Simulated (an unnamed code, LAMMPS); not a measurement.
# Glassy 61Al2O3-39P2O5 (mol %) (104 atoms): cheaper and dearer calculations compared, part 2 of 3

One fixed geometry of glassy 61Al2O3-39P2O5 (mol %) (104 atoms) is solved on a ladder of settings. A setting counts as converged where the r.m.s. difference of forces stays under 1 % of the r.m.s. force.

unnamed code; Kohn-Sham DFT, PBE, PAW (set soft_2), plane waves.

The cell: 22 Al, 14 P and 68 O. The quench rate of 50 K/ps far exceeds what a furnace or splat quench reaches. The starting topology of bonds comes from the classical model. The Brillouin zone is sampled at Γ only, in a cell whose shortest periodic width is 11 Å.

So far. Step 4 (Cutoff 500 eV): Forces differ from the reference by 1.1 meV/Å r.m.s., 0.085 % of their size, well within a tolerance of 1 %; the energy by -3.4 meV/atom and the pressure by +0.023 GPa.

## (5) Functional RPBE

This functional strengthens the gradient correction of exchange, which tends to weaken binding against PBE.

This step: Kohn-Sham DFT, RPBE, PAW (set soft_2), plane waves (unnamed code).

The input, input.yaml:

```yaml
crystal:
  lattice:
    - [10.78857, 0.0, 0.0]
    - [0.0, 10.78857, 0.0]
    - [0.0, 0.0, 10.78857]
  atoms:
    [... the 104 atom lines of step 3 ...]
kpoints:
  mp_grid: { grid: [1, 1, 1] }
hamiltonian:
  xc: rpbe
scf:
  occupations: { method: fixed }
output:
  forces: true
  stress: true
  populations: true
  dos:
    method: { smearing: { sigma: 0.15 } }
    de: 0.1
    projected: { site_lists: { Al: [Al], O: [O], P: [P] } }
  eigenvalues: true
```

Started as:

```sh
dft run input.yaml --threads 4 --pin off --max-ram 8192MiB --backend cpu --events-out ev --progress --plain --runs-dir out
```

Log:

```text
[...]
Crystal: 104 atoms, lattice volume = 1255.717 Å³
Basis set: ecut = 420 eV, 24573 PW (Γ), exchange–correlation on 150×150×150 points (8 copies of the dense FFT grid, shifted against one another)
Bands: 376, of which v1, the nominal top of the filled ones, is band 272 counted from 1 (271 counted from 0)
Symmetry: 1 space group operations
[...]
k-points: 1
[...]
SCF iter   1: F=—  HF=-61305.459580 eV  |F-HF|=—  |Δ(HF+E_count)|=         —  Δρ=4.71e-3  dr2=3.44e-1  ethr=1.77e-3  ⟨swp⟩=6.0  Hψ=1512  notcnv=0  defer=102
[...]
SCF iter   8: F=—  HF=-61305.414361 eV  |F-HF|=—  |Δ(HF+E_count)|=   1.80e-6  Δρ=7.26e-6  dr2=5.10e-7  ethr=1.10e-9  ⟨swp⟩=2.0  Hψ=536  notcnv=0  defer=102
SCF iter   9: F=-61305.414361 eV  HF=-61305.414361 eV  |F-HF|=3.86e-9  |Δ(HF+E_count)|=   5.78e-7  Δρ=2.63e-6  dr2=7.29e-8  ethr=1.84e-11  ⟨swp⟩=21.0  Hψ=3093  notcnv=0
SCF 1 converged in 9 iterations: F = -61305.414361 eV  dr2 = 7.29e-8
[...]
SCF converged after 9 iterations
Free energy (F): -61305.414361 eV
[...]
Internal energy: -61305.414361 eV  (E = F + TS)
E sigma→0 (E₀):  -61305.414361 eV
Fermi energy:    4.634964 eV
[...]
Σ components = -61305.414361   (vs F -61305.414361, Δ=0.00e0)
--- Forces (eV/Å), atoms counted from 1 ---
  atom   1  Al     1.50352023     0.44915841    -0.45437734
  atom   2  Al    -1.00909497     0.57501719    -0.45818091
  atom   3  Al    -2.45242804     2.00251410    -2.64112682
  atom   4  Al    -0.59407664    -1.96707955    -2.01047618
[...]
atom 104  O      1.69162569    -1.29545963    -1.16029596
  max |Σ_I F_I| component: 1.54e-4 eV/Å
--- Stress (GPa, compression-positive) ---
       10.134946       0.561497      -1.117784
        0.561508       8.453279       0.315245
       -1.117796       0.315249      10.359777
  P = ⅓ Tr σ = 9.6493 GPa (96.493 kbar)
--- Band table (eV) ---
[...]
--- Löwdin populations: 104 sites ---
  site symbol       q [e]
     0     Al      1.6242
     1     Al      1.5780
     2     Al      1.5919
[...]
103      O      6.8082
  spilling = 0.013395 (of n_electrons = 544.000000)
```

The job ended after 21 s (4 threads of Arm Neoverse V1, shared host; peak memory 1.6 GiB; 79 s of CPU time).

Forces differ from the reference by 62 meV/Å r.m.s., 4.8 % of their size; the pressure by +3.7 GPa and the gap by +0.14 eV.

## (6) Functional BLYP

BLYP pairs Becke exchange with LYP correlation, a common choice for molecules and liquids; it tends to underbind solids.

This step: Kohn-Sham DFT, BLYP, PAW (set soft_2), plane waves (unnamed code).

input.yaml, the sections that differ from step 5:

```yaml
hamiltonian:
  xc: blyp
output:
  forces: true
  stress: true
  populations: intrinsic
  dos:
    method: { smearing: { sigma: 0.1 } }
    de: 0.1
    projected: { site_lists: { Al: [Al], O: [O], P: [P] } }
  eigenvalues: true
# crystal, kpoints, scf: as in step 5
```

Log:

```text
[...]
Crystal: 104 atoms, lattice volume = 1255.717 Å³
Basis set: ecut = 420 eV, 24573 PW (Γ), exchange–correlation on 150×150×150 points (8 copies of the dense FFT grid, shifted against one another)
Bands: 376, of which v1, the nominal top of the filled ones, is band 272 counted from 1 (271 counted from 0)
Symmetry: 1 space group operations
[...]
k-points: 1
[...]
SCF iter   1: F=—  HF=-61345.689076 eV  |F-HF|=—  |Δ(HF+E_count)|=         —  Δρ=1.64e-2  dr2=2.22e0  ethr=1.77e-3  ⟨swp⟩=6.0  Hψ=1475  notcnv=0  defer=102
[...]
SCF iter   9: F=—  HF=-61345.012697 eV  |F-HF|=—  |Δ(HF+E_count)|=   3.66e-7  Δρ=5.31e-6  dr2=2.83e-7  ethr=1.87e-10  ⟨swp⟩=3.0  Hψ=585  notcnv=0  defer=102
SCF iter  10: F=-61345.012697 eV  HF=-61345.012697 eV  |F-HF|=5.30e-9  |Δ(HF+E_count)|=   3.01e-8  Δρ=1.47e-6  dr2=2.48e-8  ethr=1.84e-11  ⟨swp⟩=21.0  Hψ=2987  notcnv=0
SCF 1 converged in 10 iterations: F = -61345.012697 eV  dr2 = 2.48e-8
[...]
SCF converged after 10 iterations
Free energy (F): -61345.012697 eV
[...]
Internal energy: -61345.012697 eV  (E = F + TS)
E sigma→0 (E₀):  -61345.012697 eV
Fermi energy:    4.761415 eV
[...]
Σ components = -61345.012697   (vs F -61345.012697, Δ=0.00e0)
--- Forces (eV/Å), atoms counted from 1 ---
  atom   1  Al     1.42295233     0.35857552    -0.47535142
  atom   2  Al    -1.09008665     0.52410038    -0.53964133
  atom   3  Al    -2.48408553     1.98706225    -2.64205338
  atom   4  Al    -0.55665344    -1.98815219    -2.08887861
[...]
atom 104  O      1.69149566    -1.16092911    -1.06677681
  max |Σ_I F_I| component: 3.42e-4 eV/Å
--- Stress (GPa, compression-positive) ---
        8.202892       0.571547      -1.000646
        0.571529       6.533072       0.356908
       -1.000621       0.356897       8.570604
  P = ⅓ Tr σ = 7.7689 GPa (77.689 kbar)
--- Band table (eV) ---
[...]
--- intrinsic populations: 104 sites ---
  site symbol       q [e]
     0     Al      1.6366
     1     Al      1.6004
     2     Al      1.6019
[...]
103      O      6.9157
  spilling = 0.000000 (of n_electrons = 544.000000)
```

Elapsed: 22 s, on 4 threads; peak memory 1.6 GiB; 86 s of CPU time.

Forces differ from the reference by 36 meV/Å r.m.s., 2.8 % of their size; the pressure by +1.8 GPa and the gap by +0.063 eV.

## (7) Support functions medium

With localised support functions most steps grow linearly with size, though the diagonalisation grows faster unless the density matrix is cut; this run measures error and cost at this size. Besides, the program derives a nominal cutoff of 464 eV for this run, against the reference's 420.

This step: Kohn-Sham DFT, PBE, PAW (set soft_2), localised support functions (medium) (unnamed code).

input.yaml, the sections that differ from step 6:

```yaml
hamiltonian:
  xc: pbe
scf:
  occupations: { method: fixed }
  eigensolver: { kind: { support_functions: { accuracy: medium } } }
  max_iter: 150
output:
  forces: true
  stress: true
  populations: true
  dos:
    method: { smearing: { sigma: 0.08 } }
    de: 0.1
    projected: { site_lists: { Al: [Al], O: [O], P: [P] } }
  eigenvalues: true
# crystal, kpoints: as in step 6
```

Log:

```text
Warning: scf.eigensolver.kind.support_functions: disabling space-group detection — the functions' gradient is summed over unrotated k-points, so no spatial operation reduces the k-mesh or symmetrises the density; time reversal is kept, so that k and −k are solved as one point where they differ and the mesh holds both, and exact exchange and, on two spinor components, a DFT+U term hold to it where the run has them: [...]
Warning: basis.ecutwfc = 464 eV, auto-derived: no grid that the accuracy of the support functions lays serves the files at the lower one that their records recommend; a deck with other species or settings can derive another value
settings of this run that can trade accuracy for cost: scf.eigensolver.kind.support_functions [...]
[...]
Crystal: 104 atoms, lattice volume = 1255.717 Å³
Basis set: ecut = 464 eV, 28425 PW (Γ), exchange–correlation on 160×160×160 points (8 copies of the dense FFT grid, shifted against one another)
Bands: 327, of which v1, the nominal top of the filled ones, is band 272 counted from 1 (271 counted from 0)
Symmetry: 1 space group operations
k-points: 1
[...]
SCF iter   1: F=—  HF=-61042.439896 eV  |F-HF|=—  |Δ(HF+E_count)|=         —  Δρ=1.32e-1  dr2=2.12e2  ethr=1.00e-1
[...]
SCF iter  12: F=—  HF=-61078.565216 eV  |F-HF|=—  |Δ(HF+E_count)|=   5.88e-3  Δρ=2.32e-5  dr2=7.46e-6  ethr=4.40e-9  κ⁻¹=3.6e-6(r=7)
SCF iter  13: F=-61078.567232 eV  HF=-61078.567232 eV  |F-HF|=2.59e-7  |Δ(HF+E_count)|=   2.02e-3  Δρ=7.98e-6  dr2=1.31e-6  ethr=1.37e-9
SCF 1 converged in 13 iterations: F = -61078.606272 eV  dr2 = 1.31e-6
[...]
output.dos: on the support functions the solved levels are converged up to 7.491 eV from the Fermi level, so that the curves end at 6.989 eV, below the run's highest bands: a larger scf.n_extra_bands or scf.max_iter (beside forces or a stress its default or more) can extend them
SCF converged after 13 iterations
Stability not checked: this state was not tested for a lower state beside it, because the mixer in use, unlike msr1, does not test its closes by its own steps (another_mixer; see scf.mixing.algorithm and scf.lower_state_search)
Free energy (F): -61078.606272 eV
[...]
Internal energy: -61078.606272 eV  (E = F + TS)
E sigma→0 (E₀):  -61078.606272 eV
Fermi energy:    4.462807 eV
[...]
Σ components = -61078.606272   (vs F -61078.606272, Δ=0.00e0)
--- Forces (eV/Å), atoms counted from 1 ---
  atom   1  Al     1.47083014     0.39435548    -0.45081191
  atom   2  Al    -1.01775695     0.55996137    -0.46541933
  atom   3  Al    -2.43259244     1.97461345    -2.63215380
  atom   4  Al    -0.61744139    -1.96305878    -2.04288021
[...]
atom 104  O      1.64655319    -1.15127668    -1.03812485
  max |Σ_I F_I| component: 4.43e-3 eV/Å
--- Stress (GPa, compression-positive) ---
        6.501206       0.585279      -1.031942
        0.585285       4.785723       0.316525
       -1.031946       0.316534       6.737714
  P = ⅓ Tr σ = 6.0082 GPa (60.082 kbar)
--- Band table (eV) ---
[...]
--- Löwdin populations: 104 sites ---
  site symbol       q [e]
     0     Al      1.6470
     1     Al      1.6029
     2     Al      1.6135
[...]
103      O      6.7975
  spilling = 0.013452 (of n_electrons = 544.000000)
[...]
```

Wall time 2.4 min (4 threads); peak memory 2.8 GiB.

The program notes that the band table was not solved further than the SCF left it and it switched symmetry off.

Keys that differ from the reference: support_functions.accuracy = "medium" and scf.max_iter = 150.

Forces differ from the reference by 0.97 meV/Å r.m.s., 0.076 % of their size, well within a tolerance of 1 %; the energy by -5.1 meV/atom. It took 2.4 min and 13 cycles; the reference's time can't be set against it, since the two runs asked for unlike analyses.

## (8) Functional PBE0

PBE0 mixes in a quarter of exact exchange at all ranges.

This step: Kohn-Sham DFT, PBE0, PAW (set soft_2), plane waves (unnamed code).

input.yaml, the sections that differ from step 7:

```yaml
hamiltonian:
  xc: pbe0
scf:
  occupations: { method: fixed }
output:
  forces: true
  stress: true
  populations: true
  dos:
    method: { smearing: { sigma: 0.1 } }
    de: 0.1
    projected: { site_lists: { Al: [Al], O: [O], P: [P] } }
  eigenvalues: true
# crystal, kpoints: as in step 7
```

Log:

```text
Warning: output.stress: scf.convergence.dr2_threshold = 1e-7 eV (the SCF's general default) is looser than the 1.6e-9 eV advised for a printed stress (1e-10 eV for each atom of the cell: 104, of which 16 are counted). What an SCF threshold leaves in a stress goes as its square root, and in the free energy as the threshold itself, and one threshold admits the most on a small cell: [...]
Warning: output.stress: scf.exx.energy_threshold = 1e-6 eV is looser than the 1.6e-7 eV advised for a stress under a hybrid functional (1e-8 eV for each atom of the cell: 104, of which 16 are counted). Every SCF of the exchange loop can meet its threshold on dr2 while the loop round them stops early: [...]
[...]
davidson cushion auto → on  (no smearing: the cushion is to keep the highest requested band from converging to the state above it; pin scf.eigensolver.cushion to override)
Crystal: 104 atoms, lattice volume = 1255.717 Å³
Basis set: ecut = 420 eV, 24573 PW (Γ), exchange–correlation on 150×150×150 points (8 copies of the dense FFT grid, shifted against one another)
Bands: 376, of which v1, the nominal top of the filled ones, is band 272 counted from 1 (271 counted from 0)
Symmetry: 1 space group operations
[...]
k-points: 1
[...]
SCF iter   1: F=—  HF=-61078.173554 eV  |F-HF|=—  |Δ(HF+E_count)|=         —  Δρ=2.81e-3  dr2=1.49e-1  ethr=1.77e-3  ⟨swp⟩=10.0  Hψ=2138  notcnv=0
[...]
SCF iter   4: F=—  HF=-61078.182471 eV  |F-HF|=—  |Δ(HF+E_count)|=   4.41e-3  Δρ=3.82e-4  dr2=1.24e-3  ethr=7.45e-7  ⟨swp⟩=4.0  Hψ=1079  notcnv=0
SCF iter   5: F=-61078.182800 eV  HF=-61078.182734 eV  |F-HF|=6.60e-5  |Δ(HF+E_count)|=   2.63e-4  Δρ=1.04e-4  dr2=6.19e-5  ethr=2.27e-7  ⟨swp⟩=4.0  Hψ=980  notcnv=0
SCF 1 stopped early in 5 iterations: F = -61078.182800 eV  dr2 = 6.19e-5
[...]
Frozen-core exchange: fock
SCF iter   1: F=—  HF=-61100.586872 eV  |F-HF|=—  |Δ(HF+E_count)|=         —  Δρ=7.01e-3  dr2=5.20e-1  ethr=1.14e-7  ⟨swp⟩=12.0  Hψ=2701  notcnv=0
[...]
SCF iter   6: F=—  HF=-61100.633175 eV  |F-HF|=—  |Δ(HF+E_count)|=   3.47e-4  Δρ=9.78e-5  dr2=1.07e-4  ethr=1.14e-7  ⟨swp⟩=4.0  Hψ=1187  notcnv=0
SCF iter   7: F=-61100.633143 eV  HF=-61100.633143 eV  |F-HF|=1.03e-7  |Δ(HF+E_count)|=   3.15e-5  Δρ=2.73e-5  dr2=1.29e-5  ethr=1.82e-8  ⟨swp⟩=4.0  Hψ=1005  notcnv=0
SCF 2 stopped early in 7 iterations: F = -61100.633143 eV  dr2 = 1.29e-5
  Residual-converged pass: ⟨swp⟩=4.0  Hψ=1052  notcnv=0  max |occ|·‖R‖ = 5.6e-6 eV (tolerance 6.7e-6 eV)  dr2=1.30e-5  dr2_onsite=6.54e-7  max |Δocc| = 0.0e0
[...]
hybrid outer 1: dexx = +2.615e-1 eV, tail = 2.23e-4 eV
Frozen-core exchange: fock
SCF iter   1: F=—  HF=-61100.631405 eV  |F-HF|=—  |Δ(HF+E_count)|=         —  Δρ=3.74e-5  dr2=1.14e-5  ethr=2.05e-7  ⟨swp⟩=7.0  Hψ=1061  notcnv=0
[...]
SCF iter   4: F=-61100.631407 eV  HF=-61100.631407 eV  |F-HF|=2.15e-9  |Δ(HF+E_count)|=   3.82e-8  Δρ=1.12e-6  dr2=1.06e-8  ethr=6.30e-11  ⟨swp⟩=3.0  Hψ=1053  notcnv=0
SCF 3 converged in 4 iterations: F = -61100.631407 eV  dr2 = 1.06e-8
[...]
hybrid outer 2: dexx = +3.270e-6 eV, tail = 6.26e-8 eV, Δε = 1.03e-3 eV (about 1.80e-5 eV left of the loop's levels), ΔF = 3.28e-3 eV/Å (tail 2.73e-4)
hybrid SCF converged: 2 outer / 11 inner (+5 warm-up), last move |dexx| = 3.27e-6 eV, tail = 6.26e-8 eV
[...]
Free energy (F): -61100.631407 eV
Frozen-core exchange: fock
[...]
Internal energy: -61100.631407 eV  (E = F + TS)
E sigma→0 (E₀):  -61100.631407 eV
Fermi energy:    2.806193 eV
[...]
Σ components = -61100.631407   (vs F -61100.631407, Δ=0.00e0)
--- Forces (eV/Å), atoms counted from 1 ---
  atom   1  Al     1.41046485     0.34583522    -0.48352398
  atom   2  Al    -1.14393922     0.60635410    -0.46078478
  atom   3  Al    -2.55882119     1.97975301    -2.75315936
  atom   4  Al    -0.78012670    -2.14968062    -2.29060623
[...]
atom 104  O      1.32218124    -0.79103712    -0.64825077
  max |Σ_I F_I| component: 2.23e-4 eV/Å
--- Stress (GPa, compression-positive) ---
        0.660258       0.580621      -0.876310
        0.580632      -1.240873       0.363107
       -0.876322       0.363112       0.976259
  P = ⅓ Tr σ = 0.1319 GPa (1.319 kbar)
--- Band table (eV) ---
[...]
--- Löwdin populations: 104 sites ---
  site symbol       q [e]
     0     Al      1.5906
     1     Al      1.5522
     2     Al      1.5577
[...]
103      O      6.8284
  spilling = 0.013638 (of n_electrons = 544.000000)
```

Run time: 5.2 min. Hardware: 4 threads; peak memory 3.9 GiB; 20 min of CPU time.

The program notes that the exchange threshold is loose for the stress and the SCF threshold is loose for the stress.

Forces differ from the reference by 249 meV/Å r.m.s., 20 % of their size; the pressure by -5.9 GPa and the gap by +2.5 eV. It took 5.2 min and 16 cycles; the reference's time can't be set against it, since the two runs asked for unlike analyses.

## (9) RPW86 exchange with PBE correlation+rVV10

The model changes to rPW86 exchange with PBE correlation+rVV10: the semilocal functional is swapped along with the treatment of dispersion, so the differences belong to both.

This step: Kohn-Sham DFT, rPW86 exchange with PBE correlation+rVV10, PAW (set soft_2), plane waves (unnamed code).

input.yaml: that of step 8 with these lines changed.

```diff
@@ -10,3 +10,4 @@
 hamiltonian:
-  xc: pbe0
+  xc: { exchange: rpw86, correlation: pbe }
+  dispersion: rvv10
 scf:
@@ -18,3 +19,3 @@
   dos:
-    method: { smearing: { sigma: 0.1 } }
+    method: { smearing: { sigma: 0.15 } }
     de: 0.1
```

Log:

```text
[...]
Crystal: 104 atoms, lattice volume = 1255.717 Å³
Basis set: ecut = 420 eV, 24573 PW (Γ), exchange–correlation on 162×162×162 points (8 copies of the dense FFT grid, shifted against one another)
Bands: 376, of which v1, the nominal top of the filled ones, is band 272 counted from 1 (271 counted from 0)
Symmetry: 1 space group operations
[...]
k-points: 1
[... 4 lines on functional and potentials left out ...]
rVV10 density: all electrons in the spheres
[...]
SCF iter   1: F=—  HF=-61799.446661 eV  |F-HF|=—  |Δ(HF+E_count)|=         —  Δρ=1.04e-2  dr2=8.02e-1  ethr=1.77e-3  ⟨swp⟩=5.0  Hψ=1474  notcnv=0  defer=102
[...]
SCF iter   9: F=—  HF=-61799.187903 eV  |F-HF|=—  |Δ(HF+E_count)|=   8.83e-8  Δρ=3.15e-6  dr2=1.37e-7  ethr=2.01e-10  ⟨swp⟩=3.0  Hψ=555  notcnv=0  defer=100
SCF iter  10: F=-61799.187903 eV  HF=-61799.187903 eV  |F-HF|=2.75e-8  |Δ(HF+E_count)|=   1.51e-8  Δρ=1.95e-6  dr2=3.92e-8  ethr=1.84e-11  ⟨swp⟩=20.0  Hψ=3027  notcnv=0
SCF 1 converged in 10 iterations: F = -61799.187903 eV  dr2 = 3.92e-8
[...]
SCF converged after 10 iterations
Free energy (F): -61799.187903 eV
[...]
Internal energy: -61799.187903 eV  (E = F + TS)
E sigma→0 (E₀):  -61799.187903 eV
Fermi energy:    4.401627 eV
[...]
Σ components = -61799.187903   (vs F -61799.187903, Δ=0.00e0)
--- Forces (eV/Å), atoms counted from 1 ---
  atom   1  Al     1.43881371     0.37013403    -0.44687481
  atom   2  Al    -1.02893897     0.48906677    -0.55048068
  atom   3  Al    -2.44180619     1.97185421    -2.60013509
  atom   4  Al    -0.48884057    -1.91527150    -2.00841356
[...]
atom 104  O      1.82519695    -1.28465377    -1.20237897
  max |Σ_I F_I| component: 3.06e-3 eV/Å
--- Stress (GPa, compression-positive) ---
        6.448662       0.588253      -1.055257
        0.588280       4.827855       0.350602
       -1.055308       0.350669       6.771284
  P = ⅓ Tr σ = 6.0159 GPa (60.159 kbar)
--- Band table (eV) ---
[...]
--- Löwdin populations: 104 sites ---
  site symbol       q [e]
     0     Al      1.6528
     1     Al      1.6153
     2     Al      1.6175
[...]
103      O      6.7992
  spilling = 0.013190 (of n_electrons = 544.000000)
```

Run time: 32 s. Hardware: 4 threads; peak memory 2 GiB; 2.1 min of CPU time.

Keys that differ from the reference: hamiltonian.dispersion = "rvv10", hamiltonian.xc removed, hamiltonian.xc.correlation = "pbe" and hamiltonian.xc.exchange = "rpw86".

Forces differ from the reference by 109 meV/Å r.m.s., 8.5 % of their size; the pressure by +0.025 GPa and the gap by -0.18 eV.

[end of part 2 of 3]

[Logs are printed without paths, hosts, clocks, repeated set-up lines and the standing remarks that a program may print on its own settings, such as how far it seeks lower states.]

[Hosts, paths, dates, database ids (printed as entryN), source tags and the programs' standing remarks are cut or masked in the printed files.]
